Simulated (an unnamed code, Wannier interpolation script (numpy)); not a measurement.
**honeycomb Sb sheet capped with Br on both sides: topological class of the filled bands**

Aim: the topological invariants of the filled bands of honeycomb Sb sheet capped with Br on both sides with spin–orbit coupling.

Method: PBE, plane waves, spinors with spin–orbit coupling, in the unnamed code.

Most raw output is cut from this account.

## Step 1: The structure

The cell holds 4 atoms: 2 Sb and 2 Br. Cell: a = 5.097 Å, b = 5.097 Å, c = 18.330 Å, α = 90.0°, β = 90.0°, γ = 120.0°. own sheet built from covalent radii, 13 A of vacuum; start for a relaxation. Vacuum lies along c.

 

## Step 2: Coarse relaxation

The built sheet is only a guess, so atoms and in-plane cell are relaxed first, cheaply: no spin–orbit coupling and a coarse mesh. The height of the cell is held.

The input, input.yaml:

```yaml
crystal:
  lattice:
    - [5.096572, 0.0, 0.0]
    - [-2.548286, 4.413761, 0.0]
    - [0.0, 0.0, 18.33]
  atoms:
    - { symbol: Sb, position: [0.33333333, 0.66666667, 0.50409165] }
    - { symbol: Sb, position: [0.66666667, 0.33333333, 0.49590835] }
    - { symbol: Br, position: [0.33333333, 0.66666667, 0.64539007] }
    - { symbol: Br, position: [0.66666667, 0.33333333, 0.35460993] }
kpoints:
  mp_grid: { grid: [4, 4, 1] }
scf:
  occupations: { method: fermi_dirac, width: 0.05 }
  max_iter: 100
  lower_state_search: "off"
hamiltonian:
  xc: pbe
  pseudopotentials: { kind: paw, paw: { folder: soft_1 } }
relax:
  adjacent_minimum: "off"
  f_tol: 0.05
  max_steps: 40
  cell: { fix: [c, alpha, beta] }
```

On the command line:

```console
$ dft run input.yaml --threads 4 --pin off --max-ram 10240MiB --backend cpu --events-out ev --progress --plain --runs-dir out
```

The job ended after 4 s (4 threads of Intel Xeon 6975P-C (Granite Rapids), shared host; peak memory 0.67 GiB).

The steps of the relaxation:

```
step  energy less that of the first step (eV)  largest force component (eV/Å)  pressure (GPa)  volume (Å³)
   1                                   0.0000                          0.4696            0.34       412.33
   2                                  -0.1589                          0.1722            0.22       426.82
   3                                  -0.1740                          0.0432            0.08       430.89
   4                                  -0.1767                          0.0501            0.01       435.13
   5                                  -0.1773                          0.0406           -0.02       437.76
  6*                                  -0.1779                          0.0410           -0.02       437.76
```

Relaxation steps marked * repeat the geometry before them on a plane-wave basis chosen anew for their cell, so energy and pressure can jump there.

Forces are held to the 12 operations that the run works with; a distortion that breaks them can't arise in this run.

```
cell as run  before  after  change
      a (Å)   5.097  5.251  +3.0 %
      b (Å)   5.097  5.251  +3.0 %
```

The atoms that moved most (Å, along periodic axes as changes of fractional coordinates times the final cell, across vacuum about the mean position):

```
atom     dx     dy      dz  length
 Br4  0.000  0.000   0.141   0.141
 Br3  0.000  0.000  -0.141   0.141
 Sb1  0.000  0.000  -0.123   0.123
 Sb2  0.000  0.000   0.123   0.123
```

The relaxed structure:

```cif
data_structure
_symmetry_space_group_name_H-M 'P 1'
_symmetry_Int_Tables_number 1
_cell_length_a 5.2514
_cell_length_b 5.2514
_cell_length_c 18.3300
_cell_angle_alpha 90.000
_cell_angle_beta 90.000
_cell_angle_gamma 120.000
_cell_volume 437.76
loop_
_atom_site_label
_atom_site_type_symbol
_atom_site_fract_x
_atom_site_fract_y
_atom_site_fract_z
_atom_site_occupancy
Sb1 Sb 0.33333 0.66667 0.49736 1
Sb2 Sb 0.66667 0.33333 0.50264 1
Br3 Br 0.33333 0.66667 0.63767 1
Br4 Br 0.66667 0.33333 0.36233 1
```

## Step 3: Relaxation

A finer mesh and a tighter force limit carry the relaxation on; a new start also renews the basis for the changed cell.

input.yaml, the sections that differ from step 2:

```yaml
crystal:
  lattice:
    - [5.2513609491, 0.0, 0.0]
    - [-2.6256804745, 4.5478119863, 0.0]
    - [0.0, 0.0, 18.33]
  atoms:
    - { symbol: Sb, position: [0.3333333333, 0.6666666667, 0.4973565303] }
    - { symbol: Sb, position: [0.6666666667, 0.3333333333, 0.5026434697] }
    - { symbol: Br, position: [0.3333333333, 0.6666666667, 0.6376732184] }
    - { symbol: Br, position: [0.6666666667, 0.3333333333, 0.3623267816] }
kpoints:
  mp_grid: { grid: [5, 5, 1] }
relax:
  adjacent_minimum: "off"
  f_tol: 0.01
  max_steps: 60
  cell: { fix: [c, alpha, beta] }
# scf, hamiltonian: as in step 2
```

It took 3.2 s on 4 threads; peak memory 0.74 GiB.

Step by step:

```
step  energy less that of the first step (eV)  largest force component (eV/Å)  pressure (GPa)  volume (Å³)
   1                                   0.0000                          0.0627           -0.06       437.76
   2                                   0.0063                          0.0938           -0.01       436.12
   3                                   0.0082                          0.3016            0.20       436.66
   4                                  -0.0006                          0.0028           -0.01       436.88
  5*                                  -0.0006                          0.0028           -0.01       436.88
```

Relaxation steps marked * repeat the geometry before them on a plane-wave basis chosen anew for their cell, so energy and pressure can jump there. Relaxation steps 2, 3 were tried and not accepted.

Forces are held to the 12 operations that the run works with; a distortion that breaks them can't arise in this run.

```
cell as run  before  after  change
      a (Å)   5.251  5.246  -0.1 %
      b (Å)   5.251  5.246  -0.1 %
```

Final coordinates:

```xyz
4
Lattice="5.2461 0.0000 0.0000 -2.6230 4.5432 0.0000 0.0000 0.0000 18.3300" Properties=species:S:1:pos:R:3
Sb    0.0000    3.0288    9.1241
Sb    2.6230    1.5144    9.2059
Br    0.0000    3.0288   11.6907
Br    2.6230    1.5144    6.6393
```

## Step 4: Self-consistent run, the unnamed code

Spin–orbit coupling can change the order of the bands, so the run uses two-component states.

The input, input.yaml:

```yaml
crystal:
  lattice:
    - [5.2460581362, 0.0, 0.0]
    - [-2.6230290681, 4.5432196157, 0.0]
    - [0.0, 0.0, 18.33]
  atoms:
    - { symbol: Sb, position: [0.3333333333, 0.6666666667, 0.4977680333] }
    - { symbol: Sb, position: [0.6666666667, 0.3333333333, 0.5022319667] }
    - { symbol: Br, position: [0.3333333333, 0.6666666667, 0.6377916941] }
    - { symbol: Br, position: [0.6666666667, 0.3333333333, 0.3622083059] }
kpoints:
  mp_grid: { grid: [5, 5, 1] }
  band_path:
    path:
      - [0.0, 0.0, 0.0]
      - [0.5, 0.0, 0.0]
      - [0.3333333333, 0.3333333333, 0.0]
      - [0.0, 0.0, 0.0]
    npoints: 15
scf:
  occupations: { method: fermi_dirac, width: 0.05 }
  n_extra_bands: 10
  max_iter: 120
  lower_state_search: "off"
hamiltonian:
  xc: pbe
  pseudopotentials: { kind: paw_fr, paw: { folder: soft_1 } }
magnetization:
  noncollinear: true
  spin_orbit: true
output:
  write_bands: true
  eigenvalues: true
checkpoint:
  write: ck
```

Run time: 19 s. Hardware: 4 threads; peak memory 1.9 GiB; 75 s of CPU time.

This step gave:

| Quantity | Value |
| --- | --- |
| Fermi energy | -1.581 eV |
| gap, the smaller of mesh and path | 0.408 eV |

The run, held to time reversal, converged; its Fermi energy lies at -1.58 eV on this program's zero.

## Step 5: Topological invariants

The run restarts from the converged density, follows the filled states over planes of the zone, and reads parities where the symmetry of the state allows it.

Changes to input.yaml since step 4:

```diff
@@ -12,9 +12,2 @@
   mp_grid: { grid: [5, 5, 1] }
-  band_path:
-    path:
-      - [0.0, 0.0, 0.0]
-      - [0.5, 0.0, 0.0]
-      - [0.3333333333, 0.3333333333, 0.0]
-      - [0.0, 0.0, 0.0]
-    npoints: 15
 scf:
@@ -30,6 +23,5 @@
   spin_orbit: true
+checkpoint:
+  read: ck
 output:
-  write_bands: true
-  eigenvalues: true
-checkpoint:
-  write: ck
+  topological_invariants: true
```

Wall time 14 s (4 threads); peak memory 1.6 GiB; 51 s of CPU time.

Planes of the zone:

```
normal   place  result
    b3  centre   ν = 1
```

Odd-parity filled bands at the time-reversal-invariant points:

```
              k  odd bands
(0.0, 0.0, 0.0)         20
(0.0, 0.5, 0.0)         22
(0.5, 0.0, 0.0)         22
(0.5, 0.5, 0.0)         22
```

The Z₂ index is 1: the filled bands are those of a quantum spin Hall system, with protected edge states across the direct gap.

## Step 6: Outcome

- direct gap between filled and empty bands: open
- Z₂ index of the sheet: 1

In words: The Z₂ index is 1: the filled bands are those of a quantum spin Hall system, with protected edge states across the direct gap. Semilocal functionals can invert narrow gaps falsely.

[Logs and program files are shortened in this print: banners, set-up blocks, solver, clock and traceback lines can be left out without a mark of their own.]

[Logs are printed without paths, hosts, clocks, repeated set-up lines and the standing remarks that a program may print on its own settings, such as how far it seeks lower states.]

[Hosts, paths, dates, database ids (printed as entryN), source tags and the programs' standing remarks are cut or masked in the printed files.]

[Where a cell is said to come from a database of computed structures, the database is the Materials Project.]

[Lattice constants of own cells that a recipe calls measured were typed without a cited source.]
